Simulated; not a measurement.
# Simulated STM of Au(111)-c(4x2)-Cu surface alloy, part 3 of 4

Aim: Tersoff-Hamann images and vacuum spectra of Au(111)-c(4x2)-Cu surface alloy.

Plane-wave DFT, PBE, built-in PAW (the session's first sound run).

So far, work function, upper face (eV): step 2 (relaxation) 5.17; step 3 (images and spectra) 5.17.

## Step 4: Another functional: hamiltonian.xc = "rpbe"

This step: plane-wave DFT, RPBE, built-in PAW; Tersoff-Hamann images, but for the change named below.

The geometry is kept and the functional is RPBE; other changes against the main runs: but for the change named below files.

File input.yaml:

```yaml
crystal:
  lattice:
    - [5.7699913345, 0.0, 0.0]
    - [0.0, 4.9969590753, 0.0]
    - [0.0, 0.0, 24.3667672949]
  atoms:
    - { symbol: Au, position: [0.0, 0.0, 0.3488357687] }
    - { symbol: Au, position: [0.25, 0.5, 0.3488357687] }
    - { symbol: Au, position: [0.5, 0.0, 0.3488357687] }
    - { symbol: Au, position: [0.75, 0.5, 0.3488357687] }
    - { symbol: Au, position: [0.0, 0.66666667, 0.4455079727] }
    - { symbol: Au, position: [0.25, 0.16666667, 0.4455079727] }
    - { symbol: Au, position: [0.5, 0.66666667, 0.4455079727] }
    - { symbol: Au, position: [0.75, 0.16666667, 0.4455079727] }
    - { symbol: Au, position: [-0.0010318329, 0.3352335081, 0.5462067204] }
    - { symbol: Au, position: [0.25, 0.8351159657, 0.5449883061] }
    - { symbol: Au, position: [0.5010318329, 0.3352335081, 0.5462067204] }
    - { symbol: Au, position: [0.75, 0.8326494592, 0.5463058741] }
    - { symbol: Au, position: [-0.0046031872, 0.0013793913, 0.6465321569] }
    - { symbol: Au, position: [0.25, 0.502562069, 0.6467270974] }
    - { symbol: Au, position: [0.5046031872, 0.0013793913, 0.6465321569] }
    - { symbol: Cu, position: [0.75, 0.5013772215, 0.6368880662] }
kpoints:
  mp_grid: { grid: [10, 12, 1] }
hamiltonian:
  xc: rpbe
scf:
  occupations: { method: fermi_dirac, width: 0.05 }
  convergence: { dr2_threshold: 1.0e-09 }
  n_extra_bands: 31
efield:
  axis: 3
  dipole_correction: true
  ramp_position: 0.97
  ramp_width: 0.06
output:
  band_densities: [{ e_range: [-0.5, 0] }, { e_range: [0, 0.5] }]
  write_potential: true
  write_density: true
  volumetric_format: npy
```

On the command line:

```
$ dft run input.yaml --threads 4 --pin off --max-ram 12288MiB --backend cpu --events-out ev --progress --plain --runs-dir out
```

Numbers of over 12 decimals in the logs are rounded to 6 here.

What it wrote:

```text
[...]
Crystal: 16 atoms, lattice volume = 702.553 Å³
Basis set: ecut = 420 eV, 13743 PW (Γ)
Bands: 183, of which v1, the nominal top of the filled ones, is band 152 counted from 1 (151 counted from 0)
Symmetry: 2 space group operations
[...]
k-points: 42 of 120 (time reversal used)
[...]
SCF iter   1: F=—  HF=-204080.383747 eV  |F-HF|=—  |Δ(HF+E_count)|=         —  Δρ=3.95e-3  dr2=8.20e-1  ethr=1.77e-3  p=-0.011 e·Å  D=-2.83e-3 V/Å  ΔV_dip=0.07 eV  dr2_dipole=7.09e-5  V_vac-E_F(+/−)=4.73/4.66 eV  ⟨swp⟩=6.7  Hψ=30835  notcnv=0  defer=392
[...]
SCF iter  12: F=-204080.347723 eV  HF=-204080.347723 eV  |F-HF|=6.40e-10  |Δ(HF+E_count)|=   1.11e-9  Δρ=6.48e-8  dr2=6.54e-11  ethr=1.00e-12  p=0.000 e·Å  D=7.37e-5 V/Å  ΔV_dip=-0.00 eV  dr2_dipole=3.55e-12  V_vac-E_F(+/−)=4.99/4.99 eV  ⟨swp⟩=15.5  Hψ=30319  notcnv=0
SCF 1 converged in 12 iterations: F = -204080.347723 eV  dr2 = 6.54e-11
[...]
SCF converged after 12 iterations
Free energy (F): -204080.347723 eV
[...]
Internal energy: -204080.297675 eV  (E = F + TS)
E sigma→0 (E₀):  -204080.322699 eV
Entropy (-TS):   -0.050048 eV (-3.128 meV/atom)
Fermi energy:    4.707333 eV
Dipole field:    D = 0.000072 V/Å  (p = 0.000281 e·Å, saw-weighted, corrected)
Work function:   Φ+ = 4.9883 eV   Φ− = 4.9901 eV
[...]
--- Band table (eV; the first three rows and the last of 42) ---
  k-point 0: bands = [... 148 lower, 4.6573, 4.7460, 4.7504, 4.8990, 5.2393, 5.3713, 5.7065, 6.1174, ... 27 higher]
  k-point 1: bands = [... 148 lower, 4.2176, 4.6703, 4.7476, 4.8856, 5.0282, 5.2684, 5.3630, 5.9557, ... 27 higher]
  k-point 2: bands = [... 148 lower, 3.8808, 3.9413, 4.6801, 4.7420, 5.1599, 5.3411, 5.3814, 5.4947, ... 27 higher]
  k-point 41: bands = [... 148 lower, 3.1350, 3.2108, 3.2703, 3.3079, 4.2337, 4.3182, 4.3345, 4.5009, ... 27 higher]
--- Band densities, each state counted as filled ---
  window                                       electrons  max residual (eV)  cut levels
  e_range: [-0.5, 0]                            2.483333             2.0e-6           0
  e_range: [0, 0.5]                             2.550000             1.8e-5           0
```

The job ended after 4 min (4 threads of Arm Neoverse V2, shared host; peak memory 6.4 GiB; 16 min of CPU time).

This step gave:

| Property | Result |
| --- | --- |
| energy at zero smearing | -204080.3227 eV |
| work function, upper face | 4.988 eV |
| dipole along the normal | 2.81e-4 e·Å |
| decay constant at -0.5 V | 1.197 Å⁻¹ |
| decay constant at +0.5 V | 1.129 Å⁻¹ |

Tip height over the top atom over a1 and a2. Constant current at the density 1.315e-04 e/Å^3, sample bias -0.5 V.

Ten even steps from '_' (2.82 Å) to '@' (3.10 Å):
```
@@@@@@%%######%%@@@@@@@@%%%%######%%%%@@
@@@@%%%%######%%%%@@@@%%%%##******##%%%%
%%%%%%##########%%%%%%##****++++++****##
**##################****++====--====++**
++**######%%######**++==----::::::----==
==++####%%%%%%####++==--::..........::--
==++##%%@@@@@@%%##++==::....______....::
==++##%%@@@@@@%%##++==::..__________..::
--++##%%@@@@@@%%##++--::..__________..::
==++##%%@@@@@@%%##++==::..__________..::
==++##%%%%@@%%%%##++==::..__________..::
==++**##%%%%%%##**++==--::..........::--
++****##########****++==----::::::----==
**##################****++==------==++**
##%%##############%%####**++++++++++**##
%%%%%%%%######%%%%%%%%%%%%##******##%%%%
@@@@@@%%######%%@@@@@@@@%%%%######%%%%@@
@@@@@@%%######%%@@@@@@@@@@%%######%%@@@@
```
Columns: a1 from 0 to 0.95; rows upwards: a2 from 0 to 0.944.

Tip height over the top atom over a1 and a2. Constant current at the density 1.760e-04 e/Å^3, sample bias +0.5 V.

Ten even steps from '_' (2.80 Å) to '@' (3.11 Å):
```
@@@@@@%%######%%@@@@@@@@%%####**####%%@@
%%%%%%%%######%%%%%%%%%%####******####%%
##%%%%%%######%%%%%%####**++++++++++**##
**########%%########****++====--====++**
++**####%%%%%%####**++====--::::::--====
++**##%%%%@@%%%%##**++--::::......::::--
==**##%%@@@@@@%%##**==--....______....--
==++##%%@@@@@@%%##++==::..__________..::
==++##%%@@@@@@%%##++==::..__________..::
==++##%%@@@@@@%%##++==::..__________..::
==++##%%%%@@%%%%##++==::....______....::
==++**##%%%%%%##**++==--::..........::--
++****##########****++==----::::::----==
**##################**++++==------==++++
########################**++++==++++**##
%%%%%%##########%%%%%%%%##****++****##%%
@@@@%%%%######%%%%@@@@@@%%##******##%%@@
@@@@@@%%######%%@@@@@@@@%%####**####%%@@
```
Columns: a1 from 0 to 0.95; rows upwards: a2 from 0 to 0.944.

The work function comes to 4.99 eV, -0.18 eV from the first level.

## Step 5: Another functional: hamiltonian.xc = "r2scan"

This step: plane-wave DFT, r2SCAN, built-in PAW; Tersoff-Hamann images, but for the change named below.

The geometry is kept and the functional is r2SCAN; other changes against the main runs: but for the change named below files and cutoff 420 → 500.

Edit input.yaml of step 4 so:

```diff
@@ -25,3 +25,3 @@
 hamiltonian:
-  xc: rpbe
+  xc: r2scan
 scf:
```

What it wrote:

```text
[...]
Crystal: 16 atoms, lattice volume = 702.553 Å³
Basis set: ecut = 500 eV, 17771 PW (Γ), exchange–correlation on 180×160×720 points (64 copies of the dense FFT grid, shifted against one another)
Bands: 183, of which v1, the nominal top of the filled ones, is band 152 counted from 1 (151 counted from 0)
Symmetry: 2 space group operations
[...]
k-points: 42 of 120 (time reversal used)
[...]
SCF iter   1: F=—  HF=-204080.514356 eV  |F-HF|=—  |Δ(HF+E_count)|=         —  Δρ=1.17e-2  dr2=1.36e0  dr2_τ=5.52e-2  ethr=1.77e-3  p=-0.011 e·Å  D=-2.83e-3 V/Å  ΔV_dip=0.07 eV  dr2_dipole=7.47e-4  V_vac-E_F(+/−)=5.08/5.01 eV  ⟨swp⟩=7.3  Hψ=31428  notcnv=0  defer=378
[...]
SCF iter  15: F=-204080.393579 eV  HF=-204080.393579 eV  |F-HF|=5.53e-10  |Δ(HF+E_count)|=  7.86e-10  Δρ=1.60e-7  dr2=2.62e-10  dr2_τ=2.98e-12  ethr=1.00e-12  p=-0.001 e·Å  D=-1.30e-4 V/Å  ΔV_dip=0.00 eV  dr2_dipole=5.46e-11  V_vac-E_F(+/−)=5.20/5.20 eV  ⟨swp⟩=5.3  Hψ=19325  notcnv=0
SCF 1 converged in 15 iterations: F = -204080.393579 eV  dr2 = 2.62e-10
[...]
SCF converged after 15 iterations
an eigenvalue changed by more than its tolerance at an iteration that met the thresholds in force, so the SCF went on 2 times, its first undamped step at iteration 13: the last check found none over its tolerance
Free energy (F): -204080.393579 eV
[...]
Internal energy: -204080.348160 eV  (E = F + TS)
E sigma→0 (E₀):  -204080.370869 eV
Entropy (-TS):   -0.045419 eV (-2.839 meV/atom)
Fermi energy:    4.468621 eV
Dipole field:    D = -0.000135 V/Å  (p = -0.000525 e·Å, saw-weighted, corrected)
Work function:   Φ+ = 5.2033 eV   Φ− = 5.2000 eV
[...]
--- Band table (eV; the first three rows and the last of 42) ---
  k-point 0: bands = [... 148 lower, 4.4037, 4.4892, 4.6220, 4.7646, 5.0266, 5.1554, 5.5471, 5.9808, ... 27 higher]
  k-point 1: bands = [... 148 lower, 4.0327, 4.4087, 4.4885, 4.6910, 4.8805, 5.0787, 5.1493, 5.8336, ... 27 higher]
  k-point 2: bands = [... 148 lower, 3.6068, 3.6895, 4.4246, 4.4906, 4.9504, 5.1341, 5.2265, 5.3644, ... 27 higher]
  k-point 41: bands = [... 148 lower, 2.7850, 2.8602, 2.9368, 2.9709, 3.9526, 4.0385, 4.0577, 4.2680, ... 27 higher]
--- Band densities, each state counted as filled ---
  window                                       electrons  max residual (eV)  cut levels
  e_range: [-0.5, 0]                            2.333333             1.5e-6           0
  e_range: [0, 0.5]                             2.450000             6.1e-6           0
```

It took 10 min on 4 threads; peak memory 9 GiB; 40 min of CPU time.

This step gave:

```
energy at zero smearing   : -204080.3709 eV
work function, upper face : 5.203 eV
dipole along the normal   : -5.25e-4 e·Å
decay constant at -0.5 V  : 1.257 Å⁻¹
decay constant at +0.5 V  : 1.213 Å⁻¹
```

Tip height over the top atom over a1 and a2. Constant current at the density 1.016e-04 e/Å^3, sample bias -0.5 V.

Ten even steps from '0' (2.85 Å) to '9' (3.09 Å):
```
99887767889999988788999
98877667788998877777889
88777667778887766666778
77777667777766655555667
66667777666655443334455
55667777765543322222334
45677887765432211111223
35678888765421100000123
34678998765321000000012
34678998765321000000012
34678898765321000000012
34678888765421100000123
45667777765432111111223
45667777665543322222334
56666666666554433333455
67666666667766554445566
88776666777887766666778
98877666788998877777889
99887667789999887788999
99987667889999988888999
```
Columns: a1 from 0 to 0.978; rows upwards: a2 from 0 to 0.95.

Tip height over the top atom over a1 and a2. Constant current at the density 1.291e-04 e/Å^3, sample bias +0.5 V.

Ten even steps from '_' (2.83 Å) to '@' (3.10 Å):
```
@@@@@@%%%%####%%%%@@@@@@@@%%%%##****####%%@@@@
@@@@%%%%%%####%%%%%%@@@@%%%%##********####%%%%
%%%%%%%%%%######%%%%%%%%####**++++++++****##%%
########################****++==========++****
****####%%%%%%%%####****++====----------==++++
++**####%%%%%%%%####**++==----::::..::::----==
==++##%%%%@@@@%%%%##**==--::::..........::--==
==++##%%@@@@@@@@%%##**==--::..__________..::--
==++##%%@@@@@@@@%%##**==--..____________..::--
==++##%%@@@@@@@@%%##**==::..____________....--
==++##%%@@@@@@@@%%##++==--..____________..::--
==++**##%%@@@@%%%%##++==--::..__________..::--
==++**##%%%%%%%%##**++==--::::..........::--==
++++**############****++==--::::....::::----==
******##############****++====----::----==++++
########################****++==========++****
%%%%%%##############%%%%####**++++++++****####
%%%%%%%%########%%%%%%%%%%%%##**********##%%%%
@@@@@@%%%%######%%%%@@@@@@%%%%##******##%%%%@@
@@@@@@%%%%####%%%%@@@@@@@@@@%%####**####%%@@@@
```
Columns: a1 from 0 to 0.978; rows upwards: a2 from 0 to 0.95.

The work function comes to 5.20 eV, +0.04 eV from the first level.

## Step 6: The same run with other settings

This step: plane-wave DFT, PBE, built-in PAW; Tersoff-Hamann images.

A run with a changed input: it repeats the earlier run that gave the images with kpoints.mp_grid.grid from [10, 12, 1] to [3, 3, 1]; its output block differs too.

Edit input.yaml of step 5 so:

```diff
@@ -23,5 +23,5 @@
 kpoints:
-  mp_grid: { grid: [10, 12, 1] }
+  mp_grid: { grid: [3, 3, 1] }
 hamiltonian:
-  xc: r2scan
+  xc: pbe
 scf:
```

What it wrote:

```text
[...]
Crystal: 16 atoms, lattice volume = 702.553 Å³
Basis set: ecut = 420 eV, 13743 PW (Γ)
Bands: 183, of which v1, the nominal top of the filled ones, is band 152 counted from 1 (151 counted from 0)
Symmetry: 2 space group operations
[...]
k-points: 4 of 9 (time reversal used)
[...]
SCF iter   1: F=—  HF=-203862.036259 eV  |F-HF|=—  |Δ(HF+E_count)|=         —  Δρ=3.00e-3  dr2=7.98e-1  ethr=1.77e-3  p=-0.011 e·Å  D=-2.83e-3 V/Å  ΔV_dip=0.07 eV  dr2_dipole=1.65e-2  V_vac-E_F(+/−)=4.71/4.64 eV  ⟨swp⟩=7.0  Hψ=2922  notcnv=0  defer=48
[...]
SCF iter  13: F=-203862.015545 eV  HF=-203862.015545 eV  |F-HF|=1.22e-9  |Δ(HF+E_count)|=   3.20e-9  Δρ=2.17e-7  dr2=4.82e-10  ethr=1.00e-12  p=0.000 e·Å  D=1.02e-4 V/Å  ΔV_dip=-0.00 eV  dr2_dipole=8.28e-11  V_vac-E_F(+/−)=5.14/5.14 eV  ⟨swp⟩=15.2  Hψ=3089  notcnv=0
SCF 1 converged in 13 iterations: F = -203862.015545 eV  dr2 = 4.82e-10
[...]
SCF converged after 13 iterations
Free energy (F): -203862.015545 eV
[...]
Internal energy: -203861.928059 eV  (E = F + TS)
E sigma→0 (E₀):  -203861.971802 eV
Entropy (-TS):   -0.087486 eV (-5.468 meV/atom)
Fermi energy:    4.599988 eV
Dipole field:    D = 0.000095 V/Å  (p = 0.000369 e·Å, saw-weighted, corrected)
Work function:   Φ+ = 5.1374 eV   Φ− = 5.1397 eV
[...]
--- Band table (eV) ---
  k-point 0: bands = [... 148 lower, 4.4897, 4.5578, 4.5823, 4.7059, 5.0285, 5.1607, 5.5314, 5.9062, ... 27 higher]
  k-point 1: bands = [... 148 lower, 3.0351, 3.9227, 4.3557, 4.5705, 4.5780, 5.1013, 5.1459, 5.9803, ... 27 higher]
  k-point 2: bands = [... 148 lower, 2.9425, 3.6753, 4.2071, 5.5437, 6.0457, 6.1641, 6.3898, 6.8395, ... 27 higher]
  k-point 3: bands = [... 148 lower, 3.1177, 3.3252, 3.5871, 3.9271, 4.5455, 4.7451, 4.8769, 5.0927, ... 27 higher]
--- Band densities, each state counted as filled ---
  window                                       electrons  max residual (eV)  cut levels
  e_range: [-0.5, 0]                            3.333333             2.8e-6           0
  e_range: [0, 0.5]                             3.111111             1.9e-5           0
```

The job ended after 26 s (4 threads; peak memory 2.3 GiB).

| quantity | this run | earlier run | difference |
| --- | --- | --- | --- |
| work function, upper face (eV) | 5.137 | 5.168 | -0.030 |
| dipole along the normal (e·Å) | 3.69e-4 | 2.69e-4 | 1.0e-4 |
| decay constant at -0.5 V (Å⁻¹) | 1.189 | 1.224 | -0.035 |
| corrugation at -0.5 V, setpoint from 3 Å (Å) | 0.3286 | 0.2749 | 0.054 |
| decay constant at +0.5 V (Å⁻¹) | 1.169 | 1.160 | 0.0087 |
| corrugation at +0.5 V, setpoint from 3 Å (Å) | 0.2004 | 0.2788 | -0.078 |

What moves beyond 0.01 in its unit (for the dipole 0.5 % and 5e-5 e·Å, for corrugations under 0.1 Å a tenth of their size): corrugation at +0.5 V, setpoint from 3 Å (-0.0784 Å), corrugation at -0.5 V, setpoint from 3 Å (+0.0537 Å), decay constant at -0.5 V (-0.035 Å⁻¹), work function, upper face (-0.0304 eV) and dipole along the normal (+9.97e-05 e·Å).

The change shows in the results, which are not taken further.

[end of part 3 of 4]

[Logs are printed without paths, hosts, clocks, repeated set-up lines and the standing remarks that a program may print on its own settings, such as how far it seeks lower states.]

[Hosts, paths, dates, database ids (printed as entryN), source tags and the programs' standing remarks are cut or masked in the printed files.]
